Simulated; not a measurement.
## SrO(001) slab, 2 layers: phonon inputs changed

Which inputs matter for the phonons of SrO(001) slab, 2 layers, and which break the run?

Method: DFT PBEsol, scalar-relativistic, plane waves, PAW.

## Step 1: Starting point

The cell holds 4 atoms: 2 O and 2 Sr. Cell: a = 3.535 Å, b = 3.535 Å, c = 28.960 Å, α = 90.0°, β = 90.0°, γ = 90.0°. Vacuum lies along c.

## Step 2: Modes at Γ

The cell comes from relaxations at this level that are not shown. The zone centre comes first: it holds the modes that light can see, as far as symmetry allows. The response to a homogeneous field gives the Born charges and the dielectric tensor.

input.yaml reads:

```yaml
crystal:
  lattice:
    - [2.4997212407, 2.4997212407, 0.0]
    - [-2.4997212407, 2.4997212407, 0.0]
    - [0.0, 0.0, 28.95997136]
  atoms:
    - { symbol: O, position: [0.5, 0.5, 0.2288282872] }
    - { symbol: O, position: [0.0, 0.0, 0.3091556702] }
    - { symbol: Sr, position: [0.0, 0.0, 0.225048179] }
    - { symbol: Sr, position: [0.5, 0.5, 0.3129357785] }
  periodic: [true, true, false]
kpoints:
  mp_grid: { grid: [8, 8, 1] }
hamiltonian:
  xc: pbesol
scf:
  occupations: { method: fixed }
output:
  eigenvalues: true
phonons:
  method: dfpt
  dielectric: true
```

Started as:

```sh
dft run input.yaml --threads 8 --pin off --max-ram 14336MiB --backend cpu --events-out ev --progress --plain --runs-dir out
```

Numbers of over 12 decimals in the logs are rounded to 6 here.

Log:

```text
Warning: phonons.dielectric: true without phonons.rigid_motions: the static dielectric tensor ε⁰ will be withheld (ε∞, Z* and the rows of modes are given); for a crystal or a slab, whose only rigid motions are the translations, set phonons.rigid_motions: translations
Warning: crystal.symmetry: narrowed to the stabiliser of the run's FFT grids — unitary ops 16 → 8. A phonons.method: dfpt run fills in the rows of the dynamical matrix that it does not solve by its symmetry operations, which is exact only for operations that map its FFT grids onto themselves: filled in by any other, the frequencies could depend on the order in which like atoms are typed, or, by more than the grids' own error, on where the crystal sits among the grids' points. Excluded: 8 operations. The run can therefore solve more perturbations, solve them on more k-points, or both, and cost more. [rest of the remark cut]
Engine: dft, aarch64-unknown-linux-gnu
Pseudopotentials: kind: paw
Pseudopotential: O, paw, valence charge 6, recommended cutoff 420 eV (normal), O.paw
Pseudopotential: Sr, paw, valence charge 10, recommended cutoff 420 eV (normal), Sr.paw
Functional definition: PBEsol
  exchange = pbesol_x
  correlation = pbesol_c
Crystal: 4 atoms, lattice volume = 361.919 Å³
Basis set: ecut = 420 eV, 7013 PW (Γ), exchange–correlation on 48×48×400 points (8 copies of the dense FFT grid, shifted against one another)
Bands: 20, of which v1, the nominal top of the filled ones, is band 16 counted from 1 (15 counted from 0)
Symmetry: 16 space group operations
k-points: 21 of 64 (irreducible under 2 space group operations, time reversal used)
Non-local potential: O, projectors of the file, l = 0: 2, l = 1: 2, l = 2: 1
Non-local potential: Sr, projectors of the file, l = 0: 3, l = 1: 2, l = 2: 2
PAW form: soft (Blöchl's): semilocal exchange-correlation on the pseudo side does not see the compensation charge
PAW frozen core: O, regenerated for the run's functional, and the local potential with it (the file was generated under x = pbe(κ = 0.804, μ = 0.219515), c = pbe(β = 0.066725))
PAW frozen core: Sr, regenerated for the run's functional, and the local potential with it (the file was generated under x = pbe(κ = 0.804, μ = 0.219515), c = pbe(β = 0.066725))
PAW one-centre angular grid: O, 110 points (default); XC on 64 Gauss nodes
PAW one-centre angular grid: Sr, 110 points (default); XC on 64 Gauss nodes
Initial density: superposition of atomic densities (neutral atoms: chi_scale 0, normalization atom), corrected by the library's trained network
Initial wavefunctions: pseudopotential atomic-orbital guess
Functional: x = pbesol(κ = 0.804, μ = 0.123457), c = pbesol(β = 0.046)
SCF iter   1: F=—  HF=-8111.427562 eV  |F-HF|=—  |Δ(HF+E_count)|=         —  Δρ=5.54e-3  dr2=1.01e-1  ethr=1.77e-3  ⟨swp⟩=8.3  Hψ=2733  notcnv=0  defer=40
preconditioner: auto → Resta (q_TF=auto, 1.821 Å⁻¹)  ε∞=1.6  [insulator: Δε(μ)=2.052 eV  Ē_g=13.193 eV  n_scr=28 (ndim 8)  ℏωp=10.3 eV  f_vac=0.772  ε∞_Penn≈1.6  vacuum switching on, ρ_ref=1.3e-2 e/Å³]
SCF iter   2: F=—  HF=-8111.420985 eV  |F-HF|=—  |Δ(HF+E_count)|=   6.58e-3  Δρ=4.40e-3  dr2=6.35e-2  ethr=3.15e-4  ⟨swp⟩=3.4  Hψ=1024  notcnv=0  defer=44
SCF iter   3: F=—  HF=-8111.407043 eV  |F-HF|=—  |Δ(HF+E_count)|=   1.39e-2  Δρ=4.16e-4  dr2=6.32e-4  ethr=1.98e-4  ⟨swp⟩=3.0  Hψ=732  notcnv=0  defer=41
SCF iter   4: F=—  HF=-8111.407654 eV  |F-HF|=—  |Δ(HF+E_count)|=   6.11e-4  Δρ=1.44e-4  dr2=7.91e-5  ethr=1.98e-6  ⟨swp⟩=5.8  Hψ=1185  notcnv=0  defer=42
SCF iter   5: F=—  HF=-8111.407703 eV  |F-HF|=—  |Δ(HF+E_count)|=   4.97e-5  Δρ=3.77e-5  dr2=5.29e-6  ethr=2.47e-7  ⟨swp⟩=4.2  Hψ=829  notcnv=0  defer=42
SCF iter   6: F=—  HF=-8111.407703 eV  |F-HF|=—  |Δ(HF+E_count)|=   2.56e-8  Δρ=1.33e-5  dr2=6.42e-7  ethr=1.65e-8  ⟨swp⟩=3.0  Hψ=929  notcnv=0  defer=42
SCF iter   7: F=—  HF=-8111.407651 eV  |F-HF|=—  |Δ(HF+E_count)|=   5.20e-5  Δρ=1.46e-6  dr2=8.77e-9  ethr=2.00e-9  ⟨swp⟩=3.6  Hψ=1003  notcnv=0  defer=42
SCF iter   8: F=—  HF=-8111.407651 eV  |F-HF|=—  |Δ(HF+E_count)|=   1.17e-9  Δρ=4.67e-7  dr2=8.80e-10  ethr=2.74e-11  ⟨swp⟩=3.0  Hψ=901  notcnv=0  defer=42
SCF iter   9: F=-8111.407651 eV  HF=-8111.407651 eV  |F-HF|=2.27e-11  |Δ(HF+E_count)|=  1.79e-10  Δρ=6.96e-8  dr2=2.16e-11  ethr=1.00e-12  ⟨swp⟩=24.0  Hψ=5488  notcnv=0
SCF 1 converged in 9 iterations: F = -8111.407651 eV  dr2 = 2.16e-11
  greatest PAW one-centre occupation: 0.987 electrons in one spin orbital (limit 2), on the Sr atom at site 3 (counted from 0), in its partial waves of l = 0
DFPT response loops at Γ: preconditioner auto → none (the input reference at scf.mixing.eps_inf says where Resta's filter doesn't serve); β = 0.50; Broyden in place of MSR1
── the response to a field inside a basis, on 8×8×1 k-points: an SCF that follows is theirs, and a resumed run solves both again ──
Bands: 17, of which v1, the nominal top of the filled ones, is band 16 counted from 1 (15 counted from 0)
k-points: 10 of 64 (irreducible under 8 space group operations)
Initial density: handed on by an earlier stage of this run
Initial wavefunctions: pseudopotential atomic-orbital guess (no wavefunctions were taken with the density)
Eigensolver: Dense (10 Hₖ)
SCF iter   1: F=—  HF=-8111.406844 eV  |F-HF|=—  |Δ(HF+E_count)|=         —  Δρ=1.48e-4  dr2=1.85e-5  ethr=1.00e-1
preconditioner: auto → Resta (q_TF=auto, 1.821 Å⁻¹)  ε∞=1.7  [insulator: Δε(μ)=2.304 eV  Ē_g=12.463 eV  n_scr=28 (ndim 8)  ℏωp=10.3 eV  f_vac=0.773  ε∞_Penn≈1.7  vacuum switching on, ρ_ref=1.1e-2 e/Å³]
SCF iter   2: F=—  HF=-8111.406845 eV  |F-HF|=—  |Δ(HF+E_count)|=   1.37e-6  Δρ=6.81e-5  dr2=1.13e-5  ethr=5.78e-8
SCF iter   3: F=—  HF=-8111.406845 eV  |F-HF|=—  |Δ(HF+E_count)|=   4.00e-8  Δρ=4.64e-5  dr2=3.02e-6  ethr=3.52e-8
SCF iter   4: F=-8111.406845 eV  HF=-8111.406845 eV  |F-HF|=1.22e-8  |Δ(HF+E_count)|=   1.22e-7  Δρ=3.13e-6  dr2=1.78e-8  ethr=9.43e-9
SCF 1 converged in 4 iterations: F = -8111.406845 eV  dr2 = 1.78e-8
  greatest PAW one-centre occupation: 0.987 electrons in one spin orbital (limit 2), on the Sr atom at site 2 (counted from 0), in its partial waves of l = 0
DFPT response loops at Γ: mixed as the last ones told, above
SCF converged after 9 iterations
Free energy (F): -8111.407651 eV
Harris-Foulkes:  -8111.407651 eV  (|F-HF|=2.27e-11)
Internal energy: -8111.407651 eV  (E = F + TS)
E sigma→0 (E₀):  -8111.407651 eV
Fermi energy:    -3.316224 eV
--- Per-component energies (eV) ---
  E_band       = -478.980496
  E_kinetic    = 844.396574
  E_local      = -44234.926483  (includes V_loc(G=0)·N_el)
  E_nonlocal   = 503.463087
  E_hartree    = 21538.199893
  E_xc         = -492.589886
  E_vxc        = -514.695889  (∫ρ·V_xc dr)
  E_paw        = -5592.853426  (= ΣΔE_a)
  E_vpaw       = -153.622354  (= ΣTr[D̂ρ^β])
  E_aug_tail   = 0.004801  (compensation charges beyond the density's cutoff)
  E_ewald      = 19322.558519
  E_core_change = 0.339271  (= ΣΔE_core)
  E_smearing   = -0.000000  (= −TS)
  E_closure    = 0.000000  (closes the sum)
  Σ components = -8111.407651   (vs F -8111.407651, Δ=0.00e0)
--- Band table (eV; the first three rows and the last of 21) ---
  k-point 0: bands = [... 12 lower, -3.4511, -3.4511, -3.3162, -3.3162, -1.1519 (-1.1521°), -0.6235 (-0.6255°), 0.2892, 0.3552]
  k-point 1: bands = [... 12 lower, -3.6903, -3.6902, -3.6272, -3.5221, -0.9393 (-0.9396°), -0.4574 (-0.4593°), 0.5534, 0.7006]
  k-point 2: bands = [... 12 lower, -4.2124, -4.0246, -4.0092, -3.9730, -0.3795 (-0.3797°), 0.0385 (0.0372°), 1.1225, 1.2431]
  k-point 20: bands = [... 12 lower, -3.7822, -3.7822, -3.3912, -3.3912, 0.9260, 0.9260, 2.9962, 2.9962]
  ° read free of the cell's end (the report's vacuum.weakly_bound_levels)
--- Phonons (Γ-DFPT): 8 representative perturbations + reference, on 21 of 64 k-points (Σ response iterations 35) ---
  ASR residual: 2.531e-4 → 0.000e0 eV/Å²; symmetrization residual: 4.096e-6 eV/Å²
  The last average, over the group as it would stand without the narrowing to the FFT grids, took up to 8.684e-6 eV/Å² of the zone centre's force constants
  ASR residual per site (eV/Å²): 1.35e-4 1.80e-4 2.53e-4 2.48e-4
  Γ frequencies (cm⁻¹): 0.00 0.00 0.00 107.76 107.76 176.69 249.53 249.53 259.04 259.04 309.23 413.10
  ε∞ (high-frequency dielectric tensor):
        1.558196    -0.000000     0.000000
       -0.000000     1.558196    -0.000000
        0.000000    -0.000000     1.168564
  α∞ (the layer's polarisability for a field applied outside it; Å, Gaussian; ε∞ is over the cell's 28.960 Å):
        1.286397    -0.000000     0.000000
       -0.000000     1.286397    -0.000000
        0.000000    -0.000000     0.388466
  ε⁰ (static dielectric tensor): not given — the deck does not say what the cell's rigid motions are, and on a molecule in a box or a wire the rigid rotations would enter the sum over the modes at Γ. For a crystal or a slab, whose only rigid motions are the translations, set phonons.rigid_motions: translations.
  Born effective charges Z* (e; rows j = field, columns β = displacement):
    site 0:
        -2.51689    0.00000   -0.00000
         0.00000   -2.51689   -0.00000
        -0.00000    0.00000   -0.51104
    site 1:
        -2.51689   -0.00000    0.00000
         0.00000   -2.51689    0.00000
         0.00000    0.00000   -0.51104
    site 2:
         2.51689   -0.00000   -0.00000
        -0.00000    2.51689   -0.00000
        -0.00000   -0.00000    0.51104
    site 3:
         2.51689   -0.00000    0.00000
        -0.00000    2.51689    0.00000
         0.00000    0.00000    0.51104
  Z* charge neutrality: 1.194e-3 e pre-enforcement
  solved inside a basis spanned on kpoints, on 8×8×1 k-points, its susceptibility summed on 12×12×1: ε∞ is read to err by 3.3e-3, Z* by 1.2e-2 e (field_mesh: kpoints solves on kpoints); Z* is corrected for what the basis lacks
  optical modes at Γ without the LO–TO term, one row a degenerate level:
      ω (cm⁻¹)  modes    IR ((D/Å)²/amu)
        107.76      2             0.0000
        176.69      1             0.0000
        249.53      2            43.2109
        259.04      2             0.0000
        309.23      1             0.0000
        413.10      1             0.8907
```

Run time: 34 s. Hardware: 8 threads of Arm Neoverse V1, shared host; peak memory 1.2 GiB; 4 min of CPU time.

The column dr2 measures how far the density is from self-consistency, as an energy; F and HF (Harris–Foulkes) agree once it is small.

Numbers from this step:

* gap on the k-mesh: 2.164 eV
* sum-rule residual before enforcement: 2.53e-4 eV/Å²
* miss of the charge sum rule: 0.001194 e
* estimated error of the dielectric tensor: 0.003286
* estimated error of the Born charges: 0.01215 e
* point group: 4/mmm
* area per atom: 3.124 Å²
* highest optical mode at the zone centre (no LO-TO term): 413.1 cm⁻¹
* lowest optical zone-centre mode: 107.8 cm⁻¹
* largest Born charge (third of the trace): -1.848 e

Without the LO-TO term. Patterns of degenerate modes are one choice out of their space. Modes at Γ, with each element's share of the kinetic energy:

| mode | frequency (cm⁻¹) | symmetry | O % | Sr % |
| --- | --- | --- | --- | --- |
| 1 | 0.0 | acoustic | 15 | 85 |
| 2 | 0.0 | acoustic | 15 | 85 |
| 3 | 0.0 | acoustic | 15 | 85 |
| 4 | 107.8 | Eg | 8 | 92 |
| 5 | 107.8 | Eg | 8 | 92 |
| 6 | 176.7 | A1g | 2 | 98 |
| 7 | 249.5 | Eu | 85 | 15 |
| 8 | 249.5 | Eu | 85 | 15 |
| 9 | 259.0 | Eg | 92 | 8 |
| 10 | 259.0 | Eg | 92 | 8 |
| 11 | 309.2 | A1g | 98 | 2 |
| 12 | 413.1 | A2u | 85 | 15 |

Displacements in mode 5 (107.8 cm⁻¹), the largest set to 1:
```
O1  -0.69  0.00  0.00
O2   0.69  0.00  0.00
Sr3 -1.00  0.00  0.00
Sr4  1.00  0.00  0.00
```

Displacements in mode 6 (176.7 cm⁻¹), the largest set to 1:
```
O1   0.00  0.00 -0.37
O2   0.00  0.00  0.37
Sr3  0.00  0.00 -1.00
Sr4  0.00  0.00  1.00
```

Before it was imposed, the acoustic sum rule was missed by 2.5e-4 eV/Å² and the charge sum rule by 0.0012 e. Small misses are needed for a sound result but don't prove that mesh and cutoff are converged. The lowest optical mode is real, 108 cm⁻¹.

## Step 3: Phonons on a q mesh

Stability and thermal properties need the whole zone. Linear response on a 4×4×1 q mesh gives force constants as far as a supercell of that size would, and the tensors from the zone-centre run are typed in so that the long-range dipole term is interpolated apart.

input.yaml, the sections that differ from step 2:

```yaml
phonons:
  method: dfpt
  qmesh: [4, 4, 1]
  temperatures: { t_max: 1000, t_step: 50 }
  qpath:
    path: [[0.0, 0.0, 0.0], [0.0, 0.5, 0.0], [0.5, 0.5, 0.0], [0.0, 0.0, 0.0]]
    npoints: 10
  isolated: true
  non_analytic_term:
    high_frequency_dielectric_tensor: [[1.5582, 0.0, 0.0], [0.0, 1.5582, 0.0], [0.0, 0.0, 1.1686]]
    born_effective_charges:
      - { species: O, tensor: [[-2.5169, 0.0, 0.0], [0.0, -2.5169, 0.0], [0.0, 0.0, -0.511]] }
      - { species: O, tensor: [[-2.5169, 0.0, 0.0], [0.0, -2.5169, 0.0], [0.0, 0.0, -0.511]] }
      - { species: Sr, tensor: [[2.5169, 0.0, 0.0], [0.0, 2.5169, 0.0], [0.0, 0.0, 0.511]] }
      - { species: Sr, tensor: [[2.5169, 0.0, 0.0], [0.0, 2.5169, 0.0], [0.0, 0.0, 0.511]] }
    source: "zone-centre run at this cell"
# crystal, kpoints, hamiltonian, scf, output: as in step 2
```

Log:

```text
Warning: phonons: the dynamical matrix that this run interpolates holds no multipole term above the dipole-dipole one, and a site of this crystal is no centre of inversion, so its interpolated transverse optical and acoustic branches and sound speeds can stay off near Gamma, and the density of states and the thermodynamics with them. What a run solves at a wave vector of phonons.qpoints, Gamma apart, where the deck admits one, is free of this, and under fd what a larger phonons.supercell samples
[...]
Crystal: 4 atoms, lattice volume = 361.919 Å³
Basis set: ecut = 420 eV, 7013 PW (Γ), exchange–correlation on 48×48×400 points (8 copies of the dense FFT grid, shifted against one another)
Bands: 20, of which v1, the nominal top of the filled ones, is band 16 counted from 1 (15 counted from 0)
Symmetry: 16 space group operations
k-points: 15 of 64 (irreducible under 8 space group operations)
[...]
SCF iter   1: F=—  HF=-8111.427354 eV  |F-HF|=—  |Δ(HF+E_count)|=         —  Δρ=5.54e-3  dr2=1.00e-1  ethr=1.77e-3  ⟨swp⟩=8.4  Hψ=1942  notcnv=0  defer=28
[...]
SCF iter  10: F=-8111.407651 eV  HF=-8111.407651 eV  |F-HF|=4.55e-12  |Δ(HF+E_count)|=  3.64e-12  Δρ=1.23e-8  dr2=3.12e-13  ethr=1.00e-12  ⟨swp⟩=23.2  Hψ=3575  notcnv=0
SCF 1 converged in 10 iterations: F = -8111.407651 eV  dr2 = 3.12e-13
[...]
NSCF: frozen V_eff on 15 k-points
[...]
DFPT response loops at q = (0, 0, 0) (fractional): preconditioner auto → none (the input reference at scf.mixing.eps_inf says where Resta's filter doesn't serve); β = 0.50; Broyden in place of MSR1
[...]
SCF converged after 10 iterations
Free energy (F): -8111.407651 eV
[...]
Internal energy: -8111.407651 eV  (E = F + TS)
E sigma→0 (E₀):  -8111.407651 eV
Fermi energy:    -3.316224 eV
[...]
--- Band table (eV; the first three rows and the last of 15) ---
  k-point 0: bands = [... 12 lower, -3.4511, -3.4511, -3.3162, -3.3162, -1.1519 (-1.1521°), -0.6235 (-0.6255°), 0.2892, 0.3552]
  k-point 1: bands = [... 12 lower, -3.6903, -3.6902, -3.6272, -3.5221, -0.9393 (-0.9396°), -0.4574 (-0.4593°), 0.5534, 0.7006]
  k-point 2: bands = [... 12 lower, -4.2124, -4.0246, -4.0092, -3.9730, -0.3795 (-0.3797°), 0.0385 (0.0372°), 1.1225, 1.2431]
  k-point 14: bands = [... 12 lower, -3.7822, -3.7822, -3.3912, -3.3912, 0.9260, 0.9260, 2.9962, 2.9962]
  ° read free of the cell's end (the report's vacuum.weakly_bound_levels)
--- Phonons (Γ-DFPT): 8 representative perturbations + reference (Σ response iterations 37) ---
  ASR residual: 7.856e-5 → 0.000e0 eV/Å²; symmetrization residual: 2.828e-6 eV/Å²
[...]
ASR residual per site (eV/Å²): 2.99e-5 7.41e-5 7.86e-5 6.16e-5
[...]
--- Phonons (arbitrary-q DFPT): 6 irreducible q on the 4×4×1 mesh ---
  q = [0.0000, 0.0000, 0.0000] (star 1, of the zone-centre solve; hermiticity 5.94e-7, symmetrization 5.58e-14, taken by the last average 8.87e-7): -0.00 -0.00 0.00 107.76 107.76 176.69 249.53 249.53 259.04 259.04 309.23 413.10
  q = [0.0000, 0.2500, 0.0000] (star 4, 8 solved perturbations in 416 linear systems a pass and spin channel, the states on 64 of 64 k-point pairs; hermiticity 3.61e-7, symmetrization 2.21e-10, taken by the last average 1.11e-6): 50.41 76.30 115.04 125.51 173.26 176.29 263.95 276.39 282.23 284.05 413.82 450.53
[...]
q = [0.2500, 0.2500, 0.0000] (star 4, 12 solved perturbations on 36 of 64 k-point pairs; hermiticity 3.59e-7, symmetrization 1.95e-10, taken by the last average 8.31e-7): 64.36 107.35 135.83 159.46 163.84 181.03 261.27 268.57 272.84 295.12 391.18 420.42
[...]
sum rule: each row above includes the acoustic sum rule's correction from the zone centre's row sums; it moved no ω² by more than (1.12 cm⁻¹)²
  mesh force constants: q→R imaginary residual 2.21e-18; ASR residual 7.856e-5 → 0.000e0 eV/Å²; symmetrization residual 6.217e-15 eV/Å²
  interpolated dispersion: 31 rows × 12 modes
  density of states and harmonic sums: on the 20×20×1 q-mesh, interpolated from the force constants of a 4×4×1 supercell (with the dipole–dipole term of supplied tensors)
  largest difference from the sums on the solved wave vectors: F 5.19e-2 eV, S 6.75e-5 and C_V 1.54e-5 eV/K
  zero-point energy: 0.168067 eV/cell   skipped modes (ω ≤ 0): 3   left out of the sums: 6.25e-4 of the cell's modes: C_V's classical limit lies that fraction below 3 k_B per atom; for a crystal, a wire or a layer, F and S can be off by more, and a phonons.interpolated_qmesh denser along its periods is the remedy for the sampling
```

Wall time 3.1 min (8 threads); peak memory 1.7 GiB; 23 min of CPU time.

This step gave:

```
sum-rule residual before enforcement                       : 7.86e-5 eV/Å²
lowest frequency on the path                               : 0 cm⁻¹
highest frequency on the path or at a solved wavevector    : 450.5 cm⁻¹
mean frequency                                             : 225.6 cm⁻¹
lowest mode on the q mesh (acoustic modes at Γ apart)      : 50.41 cm⁻¹
zero-point energy per atom                                 : 42.02 meV
heat capacity at 300 K                                     : 22.25 J/(mol atoms K)
vibrational entropy at 300 K                               : 27.98 J/(mol atoms K)
edges of the widest gap between branches, on path and mesh : 214.1, 249.5 cm⁻¹
```

Frequencies (cm⁻¹) solved at each irreducible wavevector; negative means imaginary. Frequencies by wavevector, by row:

| q in reciprocal lattice units | star | mode 1 | mode 2 | mode 3 | mode 4 | mode 10 | mode 11 | mode 12 |
| --- | --- | --- | --- | --- | --- | --- | --- | --- |
| 0 0 0 | 1 | 0 | 0 | 0 | 107.8 | 259 | 309.2 | 413.1 |
| 0 0.25 0 | 4 | 50.4 | 76.3 | 115 | 125.5 | 284.1 | 413.8 | 450.5 |
| 0 -0.5 0 | 2 | 107.9 | 107.9 | 110.8 | 110.8 | 303.2 | 438.9 | 438.9 |
| 0.25 0.25 0 | 4 | 64.4 | 107.3 | 135.8 | 159.5 | 295.1 | 391.2 | 420.4 |
| 0.25 -0.5 0 | 4 | 105.6 | 105.6 | 140.9 | 140.9 | 299.2 | 383.4 | 383.4 |
| -0.5 -0.5 0 | 1 | 105.1 | 105.1 | 148.5 | 148.5 | 280.1 | 316 | 316 |

Symmetry leaves 6 wavevectors to solve. The lowest mode among them, the acoustic zeros apart, lies at q = (0, 0.25, 0) and is real, 50.4 cm⁻¹.

[end of part 1 of 2]

[Logs are printed without paths, hosts, clocks, repeated set-up lines and the standing remarks that a program may print on its own settings, such as how far it seeks lower states.]

[Hosts, paths, dates, database ids (printed as entryN), source tags and the programs' standing remarks are cut or masked in the printed files.]
